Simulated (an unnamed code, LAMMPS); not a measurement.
## Finding the fault: amorphous polycarbonate of ethylene (as short chains C26O24H38) at 300 K (176 atoms)

Program: the unnamed code. The cell: 52 C, 48 O and 76 H.

Input file input.yaml:

```yaml
crystal:
  lattice:
    - [11.72878, 0.0, 0.0]
    - [0.0, 11.72878, 0.0]
    - [0.0, 0.0, 11.72878]
  atoms:
    - { symbol: C, position: [0.07123, 0.5037, 0.98396] }
    - { symbol: O, position: [0.02183, 0.56253, 0.07486] }
    - { symbol: C, position: [0.09548, 0.60435, 0.1605] }
    - { symbol: O, position: [0.19941, 0.59618, 0.15518] }
    - { symbol: O, position: [0.03446, 0.64972, 0.24912] }
    - { symbol: C, position: [0.10768, 0.72015, 0.31265] }
    - { symbol: C, position: [0.05697, 0.74273, 0.43041] }
    - { symbol: O, position: [0.05571, 0.63726, 0.48888] }
    - { symbol: C, position: [0.96827, 0.62154, 0.56703] }
    - { symbol: O, position: [0.8927, 0.6917, 0.58851] }
    - { symbol: O, position: [0.97801, 0.51483, 0.60498] }
    - { symbol: C, position: [0.89042, 0.47943, 0.68113] }
    - { symbol: C, position: [0.78706, 0.45931, 0.61817] }
    - { symbol: O, position: [0.74258, 0.34692, 0.6399] }
    - { symbol: C, position: [0.79398, 0.26459, 0.57869] }
    - { symbol: O, position: [0.88918, 0.27254, 0.53527] }
    - { symbol: O, position: [0.7231, 0.17153, 0.56271] }
    - { symbol: C, position: [0.76439, 0.09771, 0.47963] }
    [... 152 atom lines left out ...]
    - { symbol: H, position: [0.17532, 0.38944, 0.20086] }
    - { symbol: H, position: [0.10336, 0.46293, 0.38955] }
    - { symbol: H, position: [0.10053, 0.32505, 0.435] }
    - { symbol: H, position: [0.99343, 0.42554, 0.22096] }
    - { symbol: H, position: [0.95618, 0.29181, 0.28108] }
    - { symbol: H, position: [0.91455, 0.42465, 0.346] }
kpoints:
  mp_grid: { grid: [1, 1, 1] }
hamiltonian:
  xc: pbe
  dispersion: d3bj
scf:
  occupations: { method: fixed }
  max_iter: 100
output:
  forces: true
basis:
  ecutwfc: 30
```

On the command line:

```sh
> dft run input.yaml --threads 4 --pin off --max-ram 8192MiB --backend cpu --events-out ev --progress --plain --runs-dir out
```

Numbers of over 12 decimals in the logs are rounded to 6 here.

The program printed:

```text
Warning: basis.ecutwfc = 30 eV is below the records' recommended 420 eV, and the density's cutoff is lower with it unless basis.ecutrho_ratio is high enough to keep the records' density cutoff: compare with a run at a higher cutoff
Engine: dft, x86_64-unknown-linux-gnu
Pseudopotentials: kind: paw
Pseudopotential: C, paw, valence charge 4, recommended cutoff 420 eV (normal), C.paw
Pseudopotential: O, paw, valence charge 6, recommended cutoff 420 eV (normal), O.paw
Pseudopotential: H, paw, valence charge 1, recommended cutoff 420 eV (normal), H.paw
[... 5 lines on functional and potentials left out ...]
Crystal: 176 atoms, lattice volume = 1613.461 Å³
Basis set: ecut = 30 eV, 619 PW (Γ), exchange–correlation on 48×48×48 points (8 copies of the dense FFT grid, shifted against one another)
Bands: 462, of which v1, the nominal top of the filled ones, is band 286 counted from 1 (285 counted from 0)
Symmetry: 1 space group operations
Space group: P1 (ITA 1), of the structure as read, at distance tolerance 1.2e-4 Å
k-points: 1
[... 7 lines on functional and potentials left out ...]
Initial density: superposition of atomic densities (neutral atoms: chi_scale 0, normalization atom), corrected by the library's trained network
Initial wavefunctions: pseudopotential atomic-orbital guess
Functional: x = pbe(κ = 0.804, μ = 0.219515), c = pbe(β = 0.066725)
SCF iter   1: F=—  HF=-35778.581707 eV  |F-HF|=—  |Δ(HF+E_count)|=         —  Δρ=6.43e-1  dr2=9.31e3  ethr=1.77e-3  ⟨swp⟩=1.0  Hψ=619  notcnv=0
preconditioner: auto → Resta (q_TF=auto, 2.295 Å⁻¹)  ε∞=3.5  [insulator: Δε(μ)=0.055 eV  Ē_g=13.103 eV  n_scr=340 (ndim 8)  ℏωp=20.9 eV  f_vac=0.291  ε∞_Penn≈3.5  vacuum switching on, ρ_ref=1.2e-2 e/Å³]
SCF iter   2: F=—  HF=-32169.921324 eV  |F-HF|=—  |Δ(HF+E_count)|=    3.61e3  Δρ=3.99e-1  dr2=3.48e3  ethr=1.77e-3  ⟨swp⟩=3.0  Hψ=860  notcnv=0  defer=171
SCF iter   3: F=—  HF=-29985.421507 eV  |F-HF|=—  |Δ(HF+E_count)|=    2.18e3  Δρ=8.84e-2  dr2=1.86e3  ethr=1.77e-3  ⟨swp⟩=5.0  Hψ=1014  notcnv=0  defer=173
SCF iter   4: F=—  HF=-29739.255424 eV  |F-HF|=—  |Δ(HF+E_count)|=    2.46e2  Δρ=3.24e-2  dr2=7.75e1  ethr=1.77e-3  ⟨swp⟩=5.0  Hψ=922  notcnv=0  defer=172
SCF iter   5: F=—  HF=-29720.894267 eV  |F-HF|=—  |Δ(HF+E_count)|=    1.84e1  Δρ=2.08e-2  dr2=1.85e1  ethr=1.77e-3  ⟨swp⟩=3.0  Hψ=626  notcnv=0  defer=172
SCF iter   6: F=—  HF=-29715.310461 eV  |F-HF|=—  |Δ(HF+E_count)|=    5.58e0  Δρ=8.45e-3  dr2=7.26e0  ethr=1.77e-3  ⟨swp⟩=3.0  Hψ=517  notcnv=0  defer=171
SCF iter   7: F=—  HF=-29714.676374 eV  |F-HF|=—  |Δ(HF+E_count)|=   6.34e-1  Δρ=4.96e-3  dr2=3.87e0  ethr=1.27e-3  ⟨swp⟩=2.0  Hψ=533  notcnv=0  defer=170
SCF iter   8: F=—  HF=-29714.210347 eV  |F-HF|=—  |Δ(HF+E_count)|=   4.66e-1  Δρ=2.08e-3  dr2=3.26e-1  ethr=6.76e-4  ⟨swp⟩=3.0  Hψ=368  notcnv=0  defer=86
automatic band count: iteration 8 solves 374 bands in place of 462: the levels show a gap, and the empty bands left out lie too high to hold charge; the band table lists the bands solved (type scf.n_extra_bands for more)
SCF iter   9: F=—  HF=-29714.160796 eV  |F-HF|=—  |Δ(HF+E_count)|=   4.96e-2  Δρ=1.34e-3  dr2=1.24e-1  ethr=5.70e-5  ⟨swp⟩=1.0  Hψ=619  notcnv=0
automatic band count: iteration 9 solves 462 bands in place of 374: the levels no longer show a gap clear of their residuals, so the SCF keeps every band
SCF iter  10: F=—  HF=-29714.150673 eV  |F-HF|=—  |Δ(HF+E_count)|=   1.01e-2  Δρ=1.42e-3  dr2=1.33e-1  ethr=2.17e-5  ⟨swp⟩=1.0  Hψ=470  notcnv=0  defer=27
[...]
SCF iter  16: F=—  HF=-29714.141673 eV  |F-HF|=—  |Δ(HF+E_count)|=   7.04e-5  Δρ=3.35e-5  dr2=1.06e-4  ethr=3.04e-7  ⟨swp⟩=2.0  Hψ=309  notcnv=0  defer=152
SCF iter  17: F=—  HF=-29714.739085 eV  |F-HF|=—  |Δ(HF+E_count)|=   5.97e-1  Δρ=1.31e-4  dr2=6.63e-4  ethr=1.85e-8  ⟨swp⟩=4.0  Hψ=888  notcnv=0  defer=154
SCF iter  18: F=—  HF=-29714.739069 eV  |F-HF|=—  |Δ(HF+E_count)|=   1.60e-5  Δρ=1.36e-4  dr2=7.59e-4  ethr=1.85e-8  ⟨swp⟩=1.0  Hψ=462  notcnv=0  defer=169
SCF iter  19: F=—  HF=-29714.739052 eV  |F-HF|=—  |Δ(HF+E_count)|=   1.70e-5  Δρ=2.47e-4  dr2=3.13e-3  ethr=1.85e-8  ⟨swp⟩=2.0  Hψ=332  notcnv=0  defer=169  recentre
SCF iter  20: F=—  HF=-29714.739038 eV  |F-HF|=—  |Δ(HF+E_count)|=   1.40e-5  Δρ=1.41e-4  dr2=9.14e-4  ethr=1.85e-8  ⟨swp⟩=2.0  Hψ=301  notcnv=0  defer=169
SCF iter  21: F=—  HF=-29714.738968 eV  |F-HF|=—  |Δ(HF+E_count)|=   7.06e-5  Δρ=9.00e-5  dr2=3.89e-4  ethr=1.85e-8  ⟨swp⟩=2.0  Hψ=427  notcnv=0  defer=169
SCF iter  22: F=—  HF=-29714.738949 eV  |F-HF|=—  |Δ(HF+E_count)|=   1.92e-5  Δρ=3.31e-5  dr2=5.85e-5  ethr=1.85e-8  ⟨swp⟩=2.0  Hψ=382  notcnv=0  defer=169
SCF iter  23: F=—  HF=-29714.738948 eV  |F-HF|=—  |Δ(HF+E_count)|=   3.52e-7  Δρ=1.82e-5  dr2=1.69e-5  ethr=1.02e-8  ⟨swp⟩=1.0  Hψ=291  notcnv=0  defer=169
SCF iter  24: F=—  HF=-29714.738948 eV  |F-HF|=—  |Δ(HF+E_count)|=   3.23e-7  Δρ=8.49e-6  dr2=3.78e-6  ethr=2.95e-9  ⟨swp⟩=1.0  Hψ=291  notcnv=0  defer=169
SCF iter  25: F=-29714.738948 eV  HF=-29714.738948 eV  |F-HF|=7.63e-8  |Δ(HF+E_count)|=   7.78e-8  Δρ=1.09e-6  dr2=9.40e-8  ethr=1.75e-10  ⟨swp⟩=2.0  Hψ=869  notcnv=0
SCF 1 converged in 25 iterations: F = -29714.738948 eV  dr2 = 9.40e-8
[...]
SCF converged after 25 iterations
Free energy (F): -29714.738948 eV
Harris-Foulkes:  -29714.738948 eV  (|F-HF|=7.63e-8)
Internal energy: -29714.738948 eV  (E = F + TS)
E sigma→0 (E₀):  -29714.738948 eV
Fermi energy:    13.734344 eV
--- Per-component energies (eV) ---
  E_band       = -4354.508577
  E_kinetic    = 8935.034501
  E_local      = -13988.385291  (includes V_loc(G=0)·N_el)
  E_nonlocal   = 1040.699582
  E_hartree    = 3494.355225
  E_xc         = -5720.622046
  E_vxc        = -7262.760504  (∫ρ·V_xc dr)
  E_paw        = -11042.298254  (= ΣΔE_a)
  E_vpaw       = -95.436076  (= ΣTr[D̂ρ^β])
  E_aug_tail   = 27.631000  (compensation charges beyond the density's cutoff)
  E_ewald      = -12450.435528
  E_disp       = -10.718137  (pairwise vdW)
  E_smearing   = -0.000000  (= −TS)
  E_closure    = 0.000000  (closes the sum)
  Σ components = -29714.738948   (vs F -29714.738948, Δ=0.00e0)
--- Forces (eV/Å), atoms counted from 1 ---
  atom   1  C     24.75898228   -35.54740805   -55.72209110
  atom   2  O   -127.55797048     6.32152915   -10.74215834
  atom   3  C    -36.80699650    -1.02414682    -8.68467794
  atom   4  O    194.28845159   -15.94953458   -10.66368559
  atom   5  O   -142.97306821   -12.73463801    48.35049989
  atom   6  C     47.10500803    47.94261687    29.68564247
  atom   7  C     -2.10596856    74.72441152   -20.49875506
  atom   8  O    103.47316067   -73.23531269   -41.13629697
  atom   9  C     19.85897443     1.24371777    -0.63961108
  atom  10  O   -139.48443800   126.76500237    42.44959758
  atom  11  O     93.95718142  -118.37586076    -9.10057566
  atom  12  C    -22.08226591   -13.47913554    69.12546262
  atom  13  C    -14.24257461    63.01272822   -18.01412495
  atom  14  O   -109.26749577    13.07043757   100.78123461
[...]
atom 175  H     -7.17242495   -26.08316828    -6.18645560
  atom 176  H    -21.09087412    14.08427725    14.83830601
  max |Σ_I F_I| component: 6.29e-2 eV/Å
```

Elapsed: 2.6 s, on 4 threads of Intel Xeon 6975P-C (Granite Rapids), shared host; peak memory 0.43 GiB; 8.3 s of CPU time.

The column dr2 measures how far the density is from self-consistency, as an energy; F and HF (Harris–Foulkes) agree once it is small.

Against a sound run (Kohn-Sham DFT, PBE+D3(BJ), PAW (set soft_2), plane waves):

* r.m.s. difference of force components: 55750 meV/Å
* longest difference of force vectors: 215000 meV/Å
* force difference over r.m.s. force: 5922 %

What is at fault here, and what would mend it?

A cutoff far too low: basis.ecutwfc = 30.

The fix is to take out basis.ecutwfc.

The run converged all the same, so the exit status doesn't show the fault.

[Logs are printed without paths, hosts, clocks, repeated set-up lines and the standing remarks that a program may print on its own settings, such as how far it seeks lower states.]

[Hosts, paths, dates, database ids (printed as entryN), source tags and the programs' standing remarks are cut or masked in the printed files.]
